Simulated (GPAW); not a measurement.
# Al K ELNES/XANES of AlNi (Pm-3m) from DFT, part 2 of 3

Aim: the dependence of the Al K near-edge features of AlNi (Pm-3m) on volume.

GPAW 26.7.0; X-ray absorption from dipole matrix elements to empty bands, plane-wave PAW PBE.

So far. Step 2 (The field without a hole): The mesh shows no gap, so the system is treated as a metal and the core electron is put at the Fermi level (neutral cell).

The database entry behind the starting cell differs from later determinations by our own check (about 0.2 % short), so it need not match the best structure at ambient conditions.

### Step 4. Spectrum with XCH, Al atom 2

The holes are 5.8 Å apart. In GPAW the data set carries the hole's charge, so charge=0 means a charged cell and charge=-1 a neutral one. The excited electron is kept in the cell, where it fills the lowest empty states and screens the hole. After the field has converged, empty bands are computed with the density fixed and the dipole matrix elements are summed.

The absorber has 8 Ni at 2.50 Å and 6 Al at 2.88 Å (cube and octahedron, as in bcc, site symmetry m-3m).

Input file xas.py:

```python
import numpy as np
from ase import Atoms
from ase.parallel import parprint, paropen
from gpaw import GPAW, PW, FermiDirac, Mixer, MixerDif, setup_paths
from gpaw.test import gen
setup_paths.insert(0, '.')
gen('Al', name='fch1s', xcname='PBE', corehole=(1, 0, 1), write_xml=True)
from gpaw.mpi import world
world.barrier()

atoms = Atoms('Ni8Al8',
    cell=[[5.762, 0, 0],
     [0, 5.762, 0],
     [0, 0, 5.762]],
    scaled_positions=[[0.25, 0.25, 0.25],
     [0.25, 0.25, 0.75],
     [0.25, 0.75, 0.25],
     [0.75, 0.25, 0.25],
     [0.25, 0.75, 0.75],
     [0.75, 0.25, 0.75],
     [0.75, 0.75, 0.25],
     [0.75, 0.75, 0.75],
     [0, 0, 0],
     [0, 0, 0.5],
     [0, 0.5, 0],
     [0.5, 0, 0],
     [0, 0.5, 0.5],
     [0.5, 0, 0.5],
     [0.5, 0.5, 0],
     [0.5, 0.5, 0.5]],
    magmoms=[2.0, 2.0, 2.0, 2.0, 2.0, 2.0, 2.0, 2.0, 0.0, 0.0, 0.0, 0.0, 0.0, 0.0, 0.0, 0.0],
    pbc=True)
atoms.calc = calc = GPAW(legacy_gpaw=True, mode=PW(430, force_complex_dtype=True), xc='PBE', setups={8: 'fch1s'},
    kpts={'size': (4, 4, 4), 'gamma': True}, occupations=FermiDirac(0.1),
    charge=-1, mixer=MixerDif(0.05, 8, 50), maxiter=150,
    convergence={'density': 0.0001, 'eigenstates': 1e-6}, txt='scf.txt')
energy = atoms.get_potential_energy() + calc.get_reference_energy()
ef = calc.get_fermi_level()
out = dict(energy=energy, fermi=ef, forces=atoms.get_forces().tolist(), magmoms=atoms.get_magnetic_moments().tolist())
parprint(f'all-electron energy {energy:.4f} eV, Fermi level {ef:.4f} eV')
ev = np.array([[calc.get_eigenvalues(k, s) for k in range(len(calc.get_ibz_k_points()))] for s in range(calc.get_number_of_spins())])
out['homo'], out['lumo'], out['counts'] = ev[ev < ef].max(), ev[ev > ef].min(), sorted(set((ev < ef).sum((0, 2)).tolist()))
out['filled'] = (ev[:, 0] < ef).sum(1).tolist()

from ase.units import Ha
from gpaw.xas import dipole_matrix_elements
nb = int(calc.get_number_of_electrons() / 2) + 157
top, nb = nb, nb + 8 + nb // 12
nscf = calc.fixed_density(kpts={'size': (6, 6, 6), 'gamma': True}, nbands=nb,
    convergence={'bands': top, 'eigenstates': 5e-3}, maxiter=60, txt='nscf.txt')
cell = atoms.cell.array
ops = [cell.T @ U.T @ np.linalg.inv(cell.T) for U in nscf.wfs.kd.symmetry.op_scc]
E = np.arange(-6, 34, 0.1)
fwhm = np.interp(E, [4, 25], [0.9, 3.5])
Y, X, zero, highest = 0, 0, 1e9, 1e9
for spin in range(nscf.get_number_of_spins()):
    wfs = nscf.wfs
    mine = wfs.bd.get_slice()  # this rank's bands
    A = dipole_matrix_elements(wfs.setups[8])
    eps = np.zeros((wfs.kd.nibzkpts, nb))
    d = np.zeros((3, A.shape[1], wfs.kd.nibzkpts, nb), complex)
    for kpt in wfs.kpt_u:
        if kpt.s == spin and 8 in kpt.P_ani:
            eps[kpt.k, mine] = kpt.eps_n * Ha
            d[:, :, kpt.k, mine] = (kpt.weight * wfs.nspins / 2) ** 0.5 * np.inner(A, kpt.P_ani[8])
    world.sum(eps)
    world.sum(d)
    T = np.einsum('amkn,bmkn->abkn', d, d.conj()).real
    T = sum(np.einsum('ai,ijkn,bj->abkn', R, T, R) for R in ops) / len(ops)
    empty = eps > ef
    zero, highest = min(zero, eps[empty].min()), min(highest, eps[:, top - 1].min())
    lines = [(eps, T, empty)] if spin == 0 else lines + [(eps, T, empty)]
for eps, T, empty in lines:
    f = np.einsum('aakn->akn', T).reshape(3, -1)
    x = eps.ravel() - zero
    w = np.interp(x, E, fwhm) / 2.35482
    g = np.exp(-0.5 * ((E[:, None] - x) / w) ** 2) / (w * (2 * np.pi) ** 0.5)
    Y = Y + (f * empty.ravel()) @ g.T
    X = X + (f * ~empty.ravel()) @ g.T
out.update(E=E.round(2).tolist(), xas=Y.tolist(), xes=X.tolist(), zero=zero, valid=highest - zero, nk=len(eps), nb=nb)
for i in range(0, len(E), 10):
    parprint(f'{E[i]:7.2f}', *(f'{v:10.3e}' for v in Y[:, i]))
import json
with paropen('out.json', 'w') as f:
    json.dump(out, f)
```

Started as:

```bash
> OMP_NUM_THREADS=1 mpirun -n 4 gpaw python xas.py
```

Numbers of over 12 decimals in the logs are rounded to 6 here.

The log of the run:

```text
Input parameters:
  charge: -1
  convergence: {density: 0.0001,
                eigenstates: 1e-06}
  kpts: {gamma: True,
         size: (4, 4, 4)}
  maxiter: 150
  mixer: {backend: pulay,
          beta: 0.05,
          method: difference,
          nmaxold: 8,
          weight: 50}
  mode: {ecut: 430.0,
         force_complex_dtype: True,
         name: pw}
  occupations: {fixmagmom: False,
                name: fermi-dirac,
                width: 0.1}
  setups: {8: fch1s}
  xc: PBE

Initialize ...

[... PAW data sets ...]

Reference energy: -382191.169490  # eV

Spin-polarized calculation.
Initial magnetic moment: 16.000000

[... convergence settings ...]
Symmetries present (total): 48
  [... symmetry matrices ...]

64 k-points: 4 x 4 x 4 Monkhorst-Pack grid + [1/8,1/8,1/8]
10 k-points in the irreducible part of the Brillouin zone
       k-points in crystal coordinates                weights
   0:     0.00000000    0.00000000    0.00000000          1/64
   1:     0.25000000    0.00000000    0.00000000          6/64
   2:     0.25000000    0.25000000    0.00000000         12/64
   3:     0.25000000    0.25000000    0.25000000          8/64
   4:     0.50000000    0.00000000    0.00000000          3/64
   5:     0.50000000    0.25000000    0.00000000         12/64
   6:     0.50000000    0.25000000    0.25000000         12/64
   7:     0.50000000    0.50000000    0.00000000          3/64
   8:     0.50000000    0.50000000    0.25000000          6/64
   9:     0.50000000    0.50000000    0.50000000          1/64

Wave functions: Plane wave expansion
  Cutoff energy: 430.000 eV
  Number of coefficients (min, max): 3848, 3912
  Pulay-stress correction: 0.000000 eV/Ang^3 (de/decut=0.000000)
  Using FFTW library
  Wavefunction extrapolation:
    Improved wavefunction reuse through dual PAW basis

Occupation numbers: Fermi-Dirac:
  width: 0.1000  # eV

Eigensolver
   Davidson(niter=2)

Densities:
  Coarse grid: 28*28*28 grid
  Fine grid: 56*56*56 grid
  Total Charge: 0.000000

Density mixing:
  Method: difference
  Backend: pulay
  Linear mixing parameter: 0.05
  old densities: 8
  Width of damping distribution: 1.1
  Damping of long wavelength oscillations: 50

[... Hamiltonian set-up ...]
Number of atoms: 16
Number of atomic orbitals: 128
Number of bands in calculation: 106
Number of valence electrons: 153
Bands to converge: occupied

... initialized

Initializing position-dependent things.

Density initialized from atomic densities
Creating initial wave functions:
  106 bands from LCAO basis set

Positions:
   0 Ni     1.440500    1.440500    1.440500    ( 0.0000,  0.0000,  2.0000)
   1 Ni     1.440500    1.440500    4.321500    ( 0.0000,  0.0000,  2.0000)
   2 Ni     1.440500    4.321500    1.440500    ( 0.0000,  0.0000,  2.0000)
   3 Ni     4.321500    1.440500    1.440500    ( 0.0000,  0.0000,  2.0000)
   4 Ni     1.440500    4.321500    4.321500    ( 0.0000,  0.0000,  2.0000)
   5 Ni     4.321500    1.440500    4.321500    ( 0.0000,  0.0000,  2.0000)
   6 Ni     4.321500    4.321500    1.440500    ( 0.0000,  0.0000,  2.0000)
[...]
13 Al     2.881000    0.000000    2.881000    ( 0.0000,  0.0000,  0.0000)
  14 Al     2.881000    2.881000    0.000000    ( 0.0000,  0.0000,  0.0000)
  15 Al     2.881000    2.881000    2.881000    ( 0.0000,  0.0000,  0.0000)

Unit cell:
           periodic     x           y           z      points  spacing
  1. axis:    yes    5.762000    0.000000    0.000000    28     0.2058
  2. axis:    yes    0.000000    5.762000    0.000000    28     0.2058
  3. axis:    yes    0.000000    0.000000    5.762000    28     0.2058

  Lengths:   5.762000   5.762000   5.762000
  Angles:   90.000000  90.000000  90.000000

Effective grid spacing dv^(1/3) = 0.2058

iter:   1  -118.676855                   +16.0922
iter:   2  -122.349200   -0.29  -1.35    +6.4264
[...]
iter:  14  -122.043351c  -5.68  -3.82    -0.0157
iter:  15  -122.043575c  -5.99  -3.91    -0.0157
iter:  16  -122.043490c  -7.09c -4.22c   -0.0157

Converged after 16 iterations.

Dipole moment: (-0.000000, -0.000000, -0.000000) |e|*Ang

Total magnetic moment: (0.000000, 0.000000, -0.015716)
Local magnetic moments:
   0 Ni ( 0.000000,  0.000000,  0.001282)
   1 Ni ( 0.000000,  0.000000,  0.001282)
   2 Ni ( 0.000000,  0.000000,  0.001282)
   3 Ni ( 0.000000,  0.000000,  0.001282)
   4 Ni ( 0.000000,  0.000000,  0.001282)
   5 Ni ( 0.000000,  0.000000,  0.001282)
   6 Ni ( 0.000000,  0.000000,  0.001282)
   7 Ni ( 0.000000,  0.000000,  0.001282)
   8 Al ( 0.000000,  0.000000, -0.030366)
   9 Al ( 0.000000,  0.000000,  0.001093)
  10 Al ( 0.000000,  0.000000,  0.001093)
  11 Al ( 0.000000,  0.000000,  0.001093)
  12 Al ( 0.000000,  0.000000,  0.000285)
  13 Al ( 0.000000,  0.000000,  0.000285)
  14 Al ( 0.000000,  0.000000,  0.000285)
  15 Al ( 0.000000,  0.000000, -0.000079)

Energy contributions relative to reference atoms: (reference = -382191.169490)

Kinetic:       +105.826572
Potential:      -70.223418
External:        +0.000000
XC:            -158.344680
Entropy (-ST):   -0.199718
Local:           +0.797895
SIC:             +0.000000
--------------------------
Free energy:   -122.143349
Extrapolated:  -122.043490

Spin contamination: 1.585726 electrons
Showing only first 2 kpts
                      Up                     Down
 Kpt  Band  Eigenvalues  Occupancy  Eigenvalues  Occupancy
  0    74      8.53881    0.99856      8.53775    0.99858
  0    75      8.53881    0.99856      8.53775    0.99858
  0    76      8.53881    0.99856      8.53775    0.99858
  0    77     10.60444    0.00000     10.60503    0.00000

  1    74      8.53376    0.99863      8.53288    0.99864
  1    75      8.53376    0.99863      8.53288    0.99864
  1    76      8.72903    0.99044      8.72396    0.99091
  1    77     10.02911    0.00023     10.02593    0.00024

Fermi level: 9.19309

No gap
No difference between direct/indirect transitions

Forces in eV/Ang:
  0 Ni   -0.24545   -0.24545   -0.24545
  1 Ni   -0.24545   -0.24545    0.24545
  2 Ni   -0.24545    0.24545   -0.24545
  3 Ni    0.24545   -0.24545   -0.24545
  4 Ni   -0.24545    0.24545    0.24545
  5 Ni    0.24545   -0.24545    0.24545
  6 Ni    0.24545    0.24545   -0.24545
[...]
13 Al    0.00000   -0.00000    0.00000
 14 Al    0.00000    0.00000   -0.00000
 15 Al    0.00000    0.00000    0.00000
Scalar-relativistic atomic PBE calculation for Al (Aluminium, Z=13)
Core hole in 1s state (1s occupation: 1.0)
450 radial gridpoints.
|------------------------------------------------|
|------------------------------------------------|
[... the atom generator's iteration count ...]

Energy contributions:
-------------------------
Kinetic:     +184.765236
XC:           -14.896209
Potential:   -354.468924
-------------------------
Total:       -184.599897

state      eigenvalue         ekin         rmax
-----------------------------------------------
1s^1.0 :   -60.636300    82.700333        0.077
2s^2.0 :    -5.219564    12.417049        0.471
2p^6.0 :    -3.893803    12.090812        0.390
3s^2.0 :    -0.681863     1.698318        1.791
3p^1.0 :    -0.434383     1.289297        2.020
-----------------------------------------------
(units: Bohr and Hartree)

Generating PAW setup
Kinetic energy of the core from tauc = 180.397025
Cutoffs:
rc(s)=2.050
rc(p)=2.050
rc(d)=2.050
rc(vbar)=1.845
rc(comp)=2.050
rc(nct)=2.050

Kinetic energy of the core states: 180.079303
Charge: 1.0
Core electrons: 9.0
Valence electrons: 3.0
Pseudo-core charge: 0.164936
Shape function alpha=2.380
Pseudo-electron charge 3.417904
state    eigenvalue         norm
--------------------------------
3s(2) :    -0.681863     1.122160
*s    :     0.318137
3p(1) :    -0.434383     1.008647
*p    :     0.565617
*d    :     0.000000
--------------------------------

Diagonalizing with gridspacing h=0.050

state   all-electron     PAW
-------------------------------
3s:      -0.681863    -0.682021
3p:      -0.434383    -0.434559
*d:                   -0.135907
*f:                   -0.021975
-------------------------------
all-electron energy -382313.2130 eV, Fermi level 9.1931 eV
  -6.00  2.787e-60  2.787e-60  2.787e-60
  -5.00  6.779e-44  6.779e-44  6.779e-44
  -4.00  1.779e-30  1.779e-30  1.779e-30
  -3.00  5.093e-20  5.093e-20  5.093e-20
  -2.00  1.632e-12  1.632e-12  1.632e-12
  -1.00  6.347e-08  6.347e-08  6.347e-08
  -0.00  4.565e-06  4.565e-06  4.565e-06
[...]
31.00  1.257e-05  1.257e-05  1.257e-05
  32.00  1.210e-05  1.210e-05  1.210e-05
  33.00  1.213e-05  1.213e-05  1.213e-05
```

Wall time 4 min (4 MPI ranks of Arm Neoverse V2, shared host); peak memory 0.73 GiB; 16 min of CPU time.

The Al K spectrum, Al atom 2, excited-electron core hole (neutral cell) (energy from the lowest empty level; intensity scaled to a mean of 1 over the first 20 eV):

```csv
E (eV),intensity
-2.00,0.00
-1.25,0.00
-0.50,0.08
0.25,0.44
1.00,0.46
1.75,0.35
2.50,0.71
3.25,0.96
4.00,1.30
4.75,1.91
5.50,1.62
6.25,1.27
7.00,0.94
7.75,0.97
8.50,1.03
9.25,1.06
10.00,1.11
10.75,1.06
11.50,1.04
12.25,1.10
13.00,1.11
13.75,1.09
14.50,1.09
15.25,1.06
16.00,1.01
16.75,0.96
17.50,0.89
18.25,0.81
19.00,0.74
19.75,0.66
20.50,0.59
21.25,0.53
22.00,0.50
22.75,0.50
23.50,0.52
24.25,0.55
25.00,0.59
25.75,0.63
26.50,0.67
27.25,0.72
28.00,0.78
28.75,0.85
29.50,0.90
30.25,0.91
31.00,0.88
31.75,0.85
```

Main maxima below 24 eV (height): 0.7 eV (0.53), 4.8 eV (1.92), 10.1 eV (1.11) and 12.6 eV (1.11). A K edge sees empty p states on the absorber.

The total-energy difference is 1556.60 eV. The tabulated edge of the element is 1559 eV. The functional leaves an error of a few eV in such absolute values.

### Step 5. Supercell without a hole, the energy reference

The cell changes for the next run, so it gets a reference energy of its own.

The cell differs from the one that the last finished run ended in (a 5.762 → 5.644 Å, b 5.762 → 5.644 Å, c 5.762 → 5.644 Å).

Input file scf.py:

```python
import numpy as np
from ase import Atoms
from ase.parallel import parprint, paropen
from gpaw import GPAW, PW, FermiDirac, Mixer, MixerDif, setup_paths
from gpaw.test import gen
setup_paths.insert(0, '.')
gen('Al', name='nch1s', xcname='PBE', corehole=(1, 0, 0), write_xml=True)
from gpaw.mpi import world
world.barrier()

atoms = Atoms('Ni8Al8',
    cell=[[5.64437516, 0, 0],
     [0, 5.64437516, 0],
     [0, 0, 5.64437516]],
    scaled_positions=[[0.25, 0.25, 0.25],
     [0.25, 0.25, 0.75],
     [0.25, 0.75, 0.25],
     [0.75, 0.25, 0.25],
     [0.25, 0.75, 0.75],
     [0.75, 0.25, 0.75],
     [0.75, 0.75, 0.25],
     [0.75, 0.75, 0.75],
     [0, 0, 0],
     [0, 0, 0.5],
     [0, 0.5, 0],
     [0.5, 0, 0],
     [0, 0.5, 0.5],
     [0.5, 0, 0.5],
     [0.5, 0.5, 0],
     [0.5, 0.5, 0.5]],
    magmoms=[2.0, 2.0, 2.0, 2.0, 2.0, 2.0, 2.0, 2.0, 0.0, 0.0, 0.0, 0.0, 0.0, 0.0, 0.0, 0.0],
    pbc=True)
atoms.calc = calc = GPAW(legacy_gpaw=True, mode=PW(430, force_complex_dtype=True), xc='PBE', setups={8: 'nch1s'},
    kpts={'size': (4, 4, 4), 'gamma': True}, occupations=FermiDirac(0.1),
    charge=0, mixer=MixerDif(0.05, 8, 50), maxiter=150,
    convergence={'density': 0.0001, 'eigenstates': 1e-6}, txt='scf.txt')
energy = atoms.get_potential_energy() + calc.get_reference_energy()
ef = calc.get_fermi_level()
out = dict(energy=energy, fermi=ef, forces=atoms.get_forces().tolist(), magmoms=atoms.get_magnetic_moments().tolist())
parprint(f'all-electron energy {energy:.4f} eV, Fermi level {ef:.4f} eV')
ev = np.array([[calc.get_eigenvalues(k, s) for k in range(len(calc.get_ibz_k_points()))] for s in range(calc.get_number_of_spins())])
out['homo'], out['lumo'], out['counts'] = ev[ev < ef].max(), ev[ev > ef].min(), sorted(set((ev < ef).sum((0, 2)).tolist()))
out['filled'] = (ev[:, 0] < ef).sum(1).tolist()
import json
with paropen('out.json', 'w') as f:
    json.dump(out, f)
```

Started as:

```bash
> OMP_NUM_THREADS=1 mpirun -n 4 gpaw python scf.py
```

The log of the run:

```text
Input parameters:
  convergence: {density: 0.0001,
                eigenstates: 1e-06}
  kpts: {gamma: True,
         size: (4, 4, 4)}
  maxiter: 150
  mixer: {backend: pulay,
          beta: 0.05,
          method: difference,
          nmaxold: 8,
          weight: 50}
  mode: {ecut: 430.0,
         force_complex_dtype: True,
         name: pw}
  occupations: {fixmagmom: False,
                name: fermi-dirac,
[...]
3s(2) :    -0.284901     1.047805
*s    :     0.715099
3p(1) :    -0.099662     0.998886
*p    :     0.900338
*d    :     0.000000
--------------------------------

Diagonalizing with gridspacing h=0.050

state   all-electron     PAW
-------------------------------
3s:      -0.284901    -0.284982
3p:      -0.099662    -0.099717
*d:                    0.026616
*f:                    0.063447
-------------------------------
all-electron energy -383869.1634 eV, Fermi level 9.7899 eV
[key lines of the parts left out:]
Converged after 13 iterations.
Dipole moment: (-0.000000, -0.000000, -0.000000) |e|*Ang
Free energy:    -97.923155
Fermi level: 9.78994
```

The job ended after 58 s (4 MPI ranks; peak memory 0.31 GiB).

Reference energy: -383869.163 eV with the cores included.

### Step 6. Spectrum with XCH, Al atom 2

Shorter bonds are expected to push antibonding states and scattering resonances up, and longer ones down; the cell is scaled to test that.

Changed against the first core-hole run: volume scale from 1 to 0.94.

xas.py, as its differences from that of step 4:

```diff
@@ -11,5 +11,5 @@
 atoms = Atoms('Ni8Al8',
-    cell=[[5.762, 0, 0],
-     [0, 5.762, 0],
-     [0, 0, 5.762]],
+    cell=[[5.64437516, 0, 0],
+     [0, 5.64437516, 0],
+     [0, 0, 5.64437516]],
     scaled_positions=[[0.25, 0.25, 0.25],
@@ -46,3 +46,3 @@
 from gpaw.xas import dipole_matrix_elements
-nb = int(calc.get_number_of_electrons() / 2) + 157
+nb = int(calc.get_number_of_electrons() / 2) + 150
 top, nb = nb, nb + 8 + nb // 12
```

Started as:

```bash
> OMP_NUM_THREADS=1 mpirun -n 4 gpaw python xas.py
```

The log of the run:

```text
Input parameters:
  charge: -1
  convergence: {density: 0.0001,
                eigenstates: 1e-06}
  kpts: {gamma: True,
         size: (4, 4, 4)}
  maxiter: 150
  mixer: {backend: pulay,
          beta: 0.05,
          method: difference,
          nmaxold: 8,
          weight: 50}
  mode: {ecut: 430.0,
         force_complex_dtype: True,
         name: pw}
  occupations: {fixmagmom: False,
[...]
3s:      -0.681863    -0.682021
3p:      -0.434383    -0.434559
*d:                   -0.135907
*f:                   -0.021975
-------------------------------
all-electron energy -382312.7227 eV, Fermi level 9.9783 eV
  -6.00  2.185e-60  2.185e-60  2.185e-60
  -5.00  5.512e-44  5.512e-44  5.512e-44
  -4.00  1.503e-30  1.503e-30  1.503e-30
  -3.00  4.467e-20  4.467e-20  4.467e-20
[...]
32.00  1.262e-05  1.262e-05  1.262e-05
  33.00  1.190e-05  1.190e-05  1.190e-05
[key lines of the parts left out:]
Converged after 15 iterations.
Dipole moment: (0.000000, -0.000000, -0.000000) |e|*Ang
Free energy:   -121.651385
Fermi level: 9.97830
```

Wall time 3.7 min (4 MPI ranks); peak memory 0.68 GiB; 15 min of CPU time.

```csv
E (eV),first run,this run
-2.0,0.00,0.00
-1.0,0.00,0.00
0.0,0.32,0.31
1.0,0.46,0.48
2.0,0.48,0.37
3.0,0.88,0.75
4.0,1.30,1.12
5.0,1.88,1.84
6.0,1.40,1.49
7.0,0.94,1.01
8.0,1.00,0.94
9.0,1.05,1.01
10.0,1.11,1.08
11.0,1.04,1.15
12.0,1.09,1.09
13.0,1.11,1.12
14.0,1.09,1.08
15.0,1.07,1.07
16.0,1.01,1.05
17.0,0.94,0.99
18.0,0.84,0.92
19.0,0.74,0.83
20.0,0.64,0.73
21.0,0.54,0.63
22.0,0.50,0.53
23.0,0.51,0.48
24.0,0.54,0.49
25.0,0.59,0.52
26.0,0.64,0.58
27.0,0.70,0.65
28.0,0.78,0.71
29.0,0.87,0.79
30.0,0.91,0.87
31.0,0.88,0.92
32.0,0.85,0.89
```

The scaled spectrum changes by 8 % r.m.s. The highest intensity below 16 eV goes from 4.8 eV (1.92) to 5.1 eV (1.85).

The photon energy of the zero moves by -0.15 eV.

### Step 7. Reference energy of the supercell

The cell changes for the next run, so it gets a reference energy of its own.

The cell differs from the one that the last finished run ended in (a 5.644 → 5.704 Å, b 5.644 → 5.704 Å, c 5.644 → 5.704 Å).

scf.py, as its differences from that of step 5:

```diff
@@ -11,5 +11,5 @@
 atoms = Atoms('Ni8Al8',
-    cell=[[5.64437516, 0, 0],
-     [0, 5.64437516, 0],
-     [0, 0, 5.64437516]],
+    cell=[[5.703794, 0, 0],
+     [0, 5.703794, 0],
+     [0, 0, 5.703794]],
     scaled_positions=[[0.25, 0.25, 0.25],
```

Started as:

```bash
> OMP_NUM_THREADS=1 mpirun -n 4 gpaw python scf.py
```

The log of the run:

```text
Input parameters:
  convergence: {density: 0.0001,
                eigenstates: 1e-06}
  kpts: {gamma: True,
         size: (4, 4, 4)}
  maxiter: 150
  mixer: {backend: pulay,
          beta: 0.05,
          method: difference,
          nmaxold: 8,
          weight: 50}
  mode: {ecut: 430.0,
         force_complex_dtype: True,
         name: pw}
  occupations: {fixmagmom: False,
                name: fermi-dirac,
[...]
3s(2) :    -0.284901     1.047805
*s    :     0.715099
3p(1) :    -0.099662     0.998886
*p    :     0.900338
*d    :     0.000000
--------------------------------

Diagonalizing with gridspacing h=0.050

state   all-electron     PAW
-------------------------------
3s:      -0.284901    -0.284982
3p:      -0.099662    -0.099717
*d:                    0.026616
*f:                    0.063447
-------------------------------
all-electron energy -383869.5966 eV, Fermi level 9.3878 eV
[key lines of the parts left out:]
Converged after 13 iterations.
Dipole moment: (-0.000000, 0.000000, 0.000000) |e|*Ang
Free energy:    -98.358002
Fermi level: 9.38777
```

Wall time 56 s (4 MPI ranks); peak memory 0.32 GiB; 3.8 min of CPU time.

Reference energy: -383869.597 eV with the cores included.

(Continued in part 3 of 3.)

[Banner, clock and machine lines of the logs are left out without a mark of their own.]

[Logs are printed without paths, hosts, clocks, repeated set-up lines and the standing remarks that a program may print on its own settings, such as how far it seeks lower states.]

[Hosts, paths, dates, database ids (printed as entryN), source tags and the programs' standing remarks are cut or masked in the printed files.]

[Lists of maxima count a maximum above −3 eV only where it reaches 4 % of the highest in the window and stands out from its surroundings by 2 % of it (1.5 % where it reaches 55 %); shoulders and weaker maxima are passed over, and of the rest the first, up to two pre-edge ones and the few strongest are named.]
